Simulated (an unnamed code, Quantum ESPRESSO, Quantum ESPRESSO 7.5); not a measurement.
**2 layers of graphene between Ni(111) leads, 2.1 Å off each face: ballistic transmission**

How well does the junction conduct in the ballistic limit? It is: 2 layers of graphene between Ni(111) leads, 2.1 Å off each face.

Method: plane-wave DFT, PBE, GBRV ultrasoft pseudopotentials (cross-check by the unnamed code with PAW datasets), in Quantum ESPRESSO 7.5.

## (1) Starting point

The cell holds 24 atoms: 20 Ni and 4 C. Its edges and angles: a = 2.489 Å, b = 2.489 Å, c = 46.143 Å, α = 90.0°, β = 90.0°, γ = 60.0°. It derives from C. Regions: left lead, 9 atoms (9 Ni); channel, 6 atoms (4 C and 2 Ni); right lead, 9 atoms (9 Ni). The structure is stacked along c, and the current runs across the ab planes.

## (2) Ground state

One periodic cell holds a stretch of lead, the junction and more lead; the atoms stay as built.

scf.in reads:

```
&control
  prefix = 'scf'
  outdir = './out'
  pseudo_dir = './pseudo'
  calculation = 'scf'
  tprnfor = .true.
/
&system
  ibrav = 0
  nat = 24
  ntyp = 2
  ecutwfc = 40
  ecutrho = 200
  occupations = 'smearing'
  smearing = 'mv'
  degauss = 0.01
  nspin = 2
  starting_magnetization(1) = 0.12
/
&electrons
  conv_thr = 1e-07
  mixing_beta = 0.25
  electron_maxstep = 120
  mixing_mode = 'local-TF'
/
ATOMIC_SPECIES
  Ni  58.6934  ni_pbe_v1.4.uspp.F.UPF
  C   12.0110  c_pbe_v1.2.uspp.F.UPF
CELL_PARAMETERS angstrom
  2.48901586977665 0.00000000000000 0.00000000000000
  1.24450793488832 2.15555097364920 0.00000000000000
  0.00000000000000 0.00000000000000 46.14318600340218
ATOMIC_POSITIONS crystal
  Ni  0.000000000000 0.000000000000 0.000000000000
  Ni  0.333333333000 0.333333333000 0.044042753082
  Ni  0.666666667000 0.666666667000 0.088085506163
  Ni  0.000000000000 0.000000000000 0.132128259245
  Ni  0.333333333000 0.333333333000 0.176171012327
  Ni  0.666666667000 0.666666667000 0.220213765408
  Ni  0.000000000000 0.000000000000 0.264256518490
  Ni  0.333333333000 0.333333333000 0.308299271571
  Ni  0.666666667000 0.666666667000 0.352342024653
  C   0.666666667000 0.666666667000 0.397852536213
  C   0.000000000000 0.000000000000 0.397852536213
  C   0.333333333000 0.333333333000 0.470019204543
  C   0.666666667000 0.666666667000 0.470019204543
  Ni  0.333333333000 0.333333333000 0.515529716102
  Ni  0.666666667000 0.666666667000 0.559572469184
  Ni  0.000000000000 0.000000000000 0.603615222265
  Ni  0.333333333000 0.333333333000 0.647657975347
  Ni  0.666666667000 0.666666667000 0.691700728429
  Ni  0.000000000000 0.000000000000 0.735743481510
  Ni  0.333333333000 0.333333333000 0.779786234592
  Ni  0.666666667000 0.666666667000 0.823828987673
  Ni  0.000000000000 0.000000000000 0.867871740755
  Ni  0.333333333000 0.333333333000 0.911914493837
  Ni  0.666666667000 0.666666667000 0.955957246918
K_POINTS automatic
  11 11 1 0 0 0
```

On the command line:

```
> OMP_NUM_THREADS=1 mpirun -n 8 pw.x -nk 8 -in scf.in > scf.out
```

What it wrote:

```text
Program PWSCF v.7.5 starts
[citation notice left out]

     Parallel version (MPI & OpenMP), running on       8 processor cores
     Number of MPI processes:                 8
     Threads/MPI process:                     1

     MPI processes distributed on     1 nodes
[...]
Current dimensions of program PWSCF are:
     Max number of different atomic species (ntypx) = 10
     Max number of k-points (npk) =  40000
     Max angular momentum in pseudopotentials (lmaxx) =  4
     Message from routine setup:
     using ibrav=0 with symmetry is DISCOURAGED, use correct ibrav instead

     K-points division:     npool     =       8
     Subspace diagonalization in iterative solution of the eigenvalue problem:
     a serial algorithm will be used

     G-vector sticks info
     --------------------
     sticks:   dense  smooth     PW     G-vecs:    dense   smooth      PW
     Sum         313     253     85                79917    57351   11219

     Using Slab Decomposition

     bravais-lattice index     =            0
     lattice parameter (alat)  =       4.7036  a.u.
     unit-cell volume          =    1670.6680 (a.u.)^3
     number of atoms/cell      =           24
     number of atomic types    =            2
     number of electrons       =       376.00
     number of Kohn-Sham states=          226
     kinetic-energy cutoff     =      40.0000  Ry
     charge density cutoff     =     200.0000  Ry
     scf convergence threshold =      1.0E-07
     mixing beta               =       0.2500
     number of iterations used =            8  local-TF  mixing
     Exchange-correlation= SLA  PW   PBE  PBE
                           (   1   4   3   4   0   0   0)

     celldm(1)=   4.703558  celldm(2)=   0.000000  celldm(3)=   0.000000
     celldm(4)=   0.000000  celldm(5)=   0.000000  celldm(6)=   0.000000

     crystal axes: (cart. coord. in units of alat)
               a(1) = (   1.000000   0.000000   0.000000 )
               a(2) = (   0.500000   0.866025   0.000000 )
               a(3) = (   0.000000   0.000000  18.538727 )

     reciprocal axes: (cart. coord. in units 2 pi/alat)
               b(1) = (  1.000000 -0.577350  0.000000 )
               b(2) = (  0.000000  1.154701  0.000000 )
               b(3) = (  0.000000  0.000000  0.053941 )

     PseudoPot. # 1 for Ni read from file:
     ./pseudo/ni_pbe_v1.4.uspp.F.UPF
     Pseudo is Ultrasoft + core correction, Zval = 18.0
     Generated by new atomic code, or converted to UPF format
     Using radial grid of  865 points,  6 beta functions with:
                l(1) =   0
                l(2) =   0
                l(3) =   1
                l(4) =   1
                l(5) =   2
                l(6) =   2
     Q(r) pseudized with 10 coefficients,  rinner =    0.980   0.980   0.980
                                                       0.980   0.980

     PseudoPot. # 2 for C  read from file:
     ./pseudo/c_pbe_v1.2.uspp.F.UPF
     Pseudo is Ultrasoft + core correction, Zval =  4.0
     Generated by new atomic code, or converted to UPF format
     Using radial grid of  721 points,  4 beta functions with:
                l(1) =   0
                l(2) =   0
                l(3) =   1
                l(4) =   1
     Q(r) pseudized with  8 coefficients,  rinner =    1.100   1.100   1.100

     atomic species   valence    mass     pseudopotential
     Ni               18.00    58.69340     Ni( 1.00)
     C                 4.00    12.01100     C ( 1.00)

     Starting magnetic structure
     atomic species   magnetization
     Ni              0.120
     C               0.000

      6 Sym. Ops. (no inversion) found

   Cartesian axes

     site n.     atom                  positions (alat units)
         1        Ni     tau(   1) = (   0.0000000   0.0000000   0.0000000  )
         2        Ni     tau(   2) = (   0.5000000   0.2886751   0.8164966  )
         3        Ni     tau(   3) = (   1.0000000   0.5773503   1.6329932  )
         4        Ni     tau(   4) = (   0.0000000   0.0000000   2.4494897  )
         5        Ni     tau(   5) = (   0.5000000   0.2886751   3.2659863  )
         6        Ni     tau(   6) = (   1.0000000   0.5773503   4.0824829  )
         7        Ni     tau(   7) = (   0.0000000   0.0000000   4.8989795  )
         8        Ni     tau(   8) = (   0.5000000   0.2886751   5.7154761  )
         9        Ni     tau(   9) = (   1.0000000   0.5773503   6.5319726  )
        10        C      tau(  10) = (   1.0000000   0.5773503   7.3756796  )
        11        C      tau(  11) = (   0.0000000   0.0000000   7.3756796  )
        12        C      tau(  12) = (   0.5000000   0.2886751   8.7135578  )
        13        C      tau(  13) = (   1.0000000   0.5773503   8.7135578  )
        14        Ni     tau(  14) = (   0.5000000   0.2886751   9.5572647  )
        15        Ni     tau(  15) = (   1.0000000   0.5773503  10.3737613  )
        16        Ni     tau(  16) = (   0.0000000   0.0000000  11.1902579  )
        17        Ni     tau(  17) = (   0.5000000   0.2886751  12.0067545  )
        18        Ni     tau(  18) = (   1.0000000   0.5773503  12.8232511  )
        19        Ni     tau(  19) = (   0.0000000   0.0000000  13.6397476  )
        20        Ni     tau(  20) = (   0.5000000   0.2886751  14.4562442  )
        21        Ni     tau(  21) = (   1.0000000   0.5773503  15.2727408  )
        22        Ni     tau(  22) = (   0.0000000   0.0000000  16.0892374  )
        23        Ni     tau(  23) = (   0.5000000   0.2886751  16.9057340  )
        24        Ni     tau(  24) = (   1.0000000   0.5773503  17.7222305  )

     number of k points=    16  Marzari-Vanderbilt smearing, width (Ry)=  0.0100
                       cart. coord. in units 2pi/alat
        k(    1) = (   0.0000000   0.0000000   0.0000000), wk =   0.0082645
        k(    2) = (   0.0000000   0.1049728   0.0000000), wk =   0.0495868
        k(    3) = (   0.0000000   0.2099456   0.0000000), wk =   0.0495868
        k(    4) = (   0.0000000   0.3149183   0.0000000), wk =   0.0495868
        k(    5) = (   0.0000000   0.4198911   0.0000000), wk =   0.0495868
        k(    6) = (   0.0000000   0.5248639   0.0000000), wk =   0.0495868
        k(    7) = (   0.0909091   0.1574592   0.0000000), wk =   0.0495868
        k(    8) = (   0.0909091   0.2624319   0.0000000), wk =   0.0991736
        k(    9) = (   0.0909091   0.3674047   0.0000000), wk =   0.0991736
        k(   10) = (   0.0909091   0.4723775   0.0000000), wk =   0.0991736
[...]
16.4087  16.4428  16.4431  16.4821  16.5236  16.5658  16.5701  16.6052
    16.6389  16.6645  16.6860  16.7236  16.7459  16.7918  16.8740  16.9234
    16.9582  17.0347  17.0981  17.1465  17.1764  17.1775  17.4508  17.7373
    18.1280  18.4790  18.9502  19.4425  19.9644  20.6069  21.1511  21.8181
    21.9598  22.4940  22.6893  23.4020  23.5453  23.9886  24.5294  25.6615
    25.7652  26.9507  27.4653  28.0300  28.3385  28.6345  28.8254  28.9157
    29.0956  29.2072

          k = 0.0000 0.4199 0.0000 (  7168 PWs)   bands (ev):

   -85.8911 -85.8865 -85.8788 -85.8740 -85.8730 -85.8720 -85.8707 -85.8700
   -85.8688 -85.8674 -85.8666 -85.8655 -85.8638 -85.8621 -85.8610 -85.8592
   -85.8582 -85.8569 -85.8555 -85.8544 -46.4327 -46.4094 -46.3795 -46.3788
   -46.3765 -46.3751 -46.3731 -46.3724 -46.3689 -46.3678 -46.3632 -46.3624
   -46.3569 -46.3562 -46.3512 -46.3504 -46.3468 -46.3445 -46.3391 -46.3353
   -46.3317 -46.3222 -46.3162 -46.3090 -46.3004 -46.2904 -46.2807 -46.2717
   -46.2697 -46.2659 -46.2631 -46.2593 -46.2580 -46.2564 -46.2563 -46.2532
   -46.2509 -46.2495 -46.2461 -46.2461 -46.2415 -46.2415 -46.2376 -46.2362
   -46.2332 -46.2310 -46.2285 -46.2251 -46.2245 -46.2212 -46.2186 -46.2184
   -46.2162 -46.2150 -46.2134 -46.2125 -46.2110 -46.2080 -46.2048 -46.2046
    -0.6892  -0.5668   5.3360   5.4203   9.8336   9.8892  10.2779  10.8499
    11.6236  11.6627  11.7290  11.8108  11.9165  12.0244  12.1402  12.2635
    12.3762  12.4942  12.6210  12.7426  12.8697  13.0133  13.1516  13.2911
    13.4391  13.5358  13.5451  13.5630  13.5882  13.6228  13.6636  13.6852
    13.7336  13.7475  13.7956  13.8572  13.9579  14.0672  14.1804  14.3038
    14.4263  14.5594  14.6902  14.8192  14.8715  14.9084  14.9426  14.9727
    15.0302  15.0655  15.1123  15.1478  15.1568  15.1729  15.1915  15.2245
    15.2365  15.2451  15.2582  15.2660  15.2905  15.3311  15.3460  15.3887
    15.4594  15.4831  15.5436  15.6022  15.6402  15.7456  15.7521  15.8604
    15.9165  15.9794  16.0971  16.1018  16.2222  16.2612  16.3367  16.4249
    16.4430  16.5361  16.5716  16.6178  16.6884  16.7489  16.7799  16.7840
    16.7943  16.8000  16.8056  16.8120  16.8226  16.8269  16.8402  16.8512
    16.8545  16.8700  16.8742  16.8924  16.9013  16.9111  16.9219  16.9272
    16.9328  16.9425  16.9475  16.9486  16.9526  16.9821  17.0039  17.0184
    17.0861  17.1341  17.1458  17.1943  17.2241  17.4688  17.8486  18.2687
    18.7583  19.2387  19.6770  19.9562  20.2562  20.5053  21.1534  21.7423
    22.4359  22.9776  23.0148  23.2006  23.7773  24.1491  24.4180  24.6146
    24.8286  25.1038  25.4275  25.6237  25.9337  26.4202  26.8935  26.9805
    27.1435  27.3126

          k = 0.0000 0.5249 0.0000 (  7152 PWs)   bands (ev):

   -85.8867 -85.8818 -85.8753 -85.8693 -85.8675 -85.8662 -85.8654 -85.8649
   -85.8644 -85.8641 -85.8625 -85.8618 -85.8606 -85.8595 -85.8587 -85.8573
   -85.8566 -85.8555 -85.8545 -85.8533 -46.4359 -46.4223 -46.4036 -46.4020
   -46.3995 -46.3953 -46.3914 -46.3901 -46.3888 -46.3860 -46.3849 -46.3805
   -46.3797 -46.3751 -46.3740 -46.3702 -46.3688 -46.3672 -46.3644 -46.3604
   -46.3567 -46.3448 -46.2890 -46.2867 -46.2820 -46.2768 -46.2758 -46.2731
   -46.2705 -46.2667 -46.2665 -46.2654 -46.2641 -46.2636 -46.2629 -46.2618
   -46.2604 -46.2595 -46.2565 -46.2535 -46.2529 -46.2481 -46.2459 -46.2440
   -46.2394 -46.2391 -46.2346 -46.2318 -46.2310 -46.2269 -46.2253 -46.2240
   -46.2219 -46.2205 -46.2197 -46.2179 -46.2163 -46.2142 -46.2108 -46.2108
     0.8944   0.9992   3.1942   3.2844   9.4614   9.5174  11.6761  12.0065
    12.4208  12.4593  12.5253  12.6043  12.6151  12.6379  12.6708  12.7037
    12.7241  12.7805  12.8050  12.8422  12.8810  12.9032  13.0209  13.1354
    13.2621  13.3581  13.3667  13.3813  13.4060  13.4424  13.4818  13.5103
    13.5521  13.6109  13.6740  13.7581  13.8406  13.9473  14.0635  14.1962
    14.3405  14.4724  14.6392  14.7769  14.9247  15.0250  15.0571  15.0898
    15.1001  15.1211  15.1470  15.1585  15.1717  15.1984  15.2025  15.2429
    15.2722  15.3062  15.3583  15.3843  15.4411  15.4775  15.5251  15.5841
    15.6369  15.7026  15.7757  15.8325  15.8790  15.9703  16.0027  16.0984
    16.1134  16.2242  16.2594  16.3561  16.4032  16.5418  16.6217  16.6693
    16.7814  16.8730  16.8734  16.9425  16.9908  17.0193  17.0633  17.0648
    17.0654  17.0696  17.0753  17.0820  17.0908  17.1016  17.1125  17.1242
    17.1295  17.1351  17.1455  17.1552  17.1639  17.1735  17.1841  17.2015
    17.2181  17.2272  17.2579  17.2785  17.2882  17.3106  17.4733  17.6615
    17.7954  18.0321  18.2421  18.3943  18.4977  18.5102  18.5425  18.6069
    18.8894  19.1144  19.4831  19.7599  20.1395  20.3789  20.6694  20.7934
    20.9358  20.9531  22.7827  22.9796  23.0602  23.1267  23.2416  23.4043
    23.6190  23.8981  24.2085  24.6005  25.0278  25.4472  25.9295  26.3324
    26.4292  26.5905

[...]
the Fermi energy is    16.9590 ev

!    total energy              =   -6911.40615674 Ry
     estimated scf accuracy    <       0.00000004 Ry
     smearing contrib. (-TS)   =      -0.00287713 Ry
     internal energy E=F+TS    =   -6911.40327961 Ry

     The total energy is F=E-TS. E is the sum of the following terms:
     one-electron contribution =  -12009.21112029 Ry
     hartree contribution      =    6237.94192366 Ry
     xc contribution           =    -725.93496541 Ry
     ewald contribution        =    -414.19911758 Ry

     total magnetization       =   -12.07 Bohr mag/cell
     absolute magnetization    =    14.15 Bohr mag/cell

     convergence has been achieved in  94 iterations

     Forces acting on atoms (cartesian axes, Ry/au):

     atom    1 type  1   force =     0.00000000    0.00000000   -0.00019154
     atom    2 type  1   force =     0.00000000    0.00000000   -0.00021446
     atom    3 type  1   force =     0.00000000    0.00000000   -0.00005506
     atom    4 type  1   force =     0.00000000    0.00000000    0.00012026
     atom    5 type  1   force =     0.00000000    0.00000000   -0.00022326
     atom    6 type  1   force =     0.00000000    0.00000000   -0.00022957
     atom    7 type  1   force =     0.00000000    0.00000000    0.00172105
     atom    8 type  1   force =     0.00000000    0.00000000   -0.00102942
     atom    9 type  1   force =     0.00000000    0.00000000   -0.00583988
     atom   10 type  2   force =     0.00000000    0.00000000    0.00251923
     atom   11 type  2   force =     0.00000000    0.00000000   -0.00152626
     atom   12 type  2   force =     0.00000000    0.00000000   -0.00239407
     atom   13 type  2   force =     0.00000000    0.00000000   -0.00001240
     atom   14 type  1   force =     0.00000000    0.00000000    0.00616115
     atom   15 type  1   force =     0.00000000    0.00000000    0.00200710
     atom   16 type  1   force =     0.00000000    0.00000000   -0.00076898
     atom   17 type  1   force =     0.00000000    0.00000000    0.00020154
     atom   18 type  1   force =     0.00000000    0.00000000    0.00052329
     atom   19 type  1   force =     0.00000000    0.00000000   -0.00006889
     atom   20 type  1   force =     0.00000000    0.00000000   -0.00003667
     atom   21 type  1   force =     0.00000000    0.00000000   -0.00013729
     atom   22 type  1   force =     0.00000000    0.00000000   -0.00017603
     atom   23 type  1   force =     0.00000000    0.00000000    0.00003629
     atom   24 type  1   force =     0.00000000    0.00000000   -0.00038612

     Total force =     0.009790     Total SCF correction =     0.002494
     SCF correction compared to forces is large: reduce conv_thr to get better values

[...]
=------------------------------------------------------------------------------=
   JOB DONE.
=------------------------------------------------------------------------------=
```

It took 36 min on 8 MPI ranks of Arm Neoverse V2, shared host; peak memory 3.3 GiB; 4.8 h of CPU time.

Read from the output:

| Item | Value |
| --- | --- |
| free energy | -94034.4712 eV |
| Fermi energy | 16.96 eV |
| magnetization | -12.07 μB |
| absolute magnetization | 14.15 μB |

The run needed 94 iterations to bring the estimated error under 1e-07 Ry; the largest force on any atom, held or free, is 0.16 eV/Å. The cell keeps a moment of -12.1 μB.

(Continued in part 2 of 4.)

[Logs are printed without paths, hosts, clocks, repeated set-up lines and the standing remarks that a program may print on its own settings, such as how far it seeks lower states.]

[Hosts, paths, dates, database ids (printed as entryN), source tags and the programs' standing remarks are cut or masked in the printed files.]

[Maps of the electrostatic potential energy from the unnamed code leave out the sawtooth potential of an applied field or a dipole correction, so their vacuum need not be flat; planar profiles and work functions include it.]
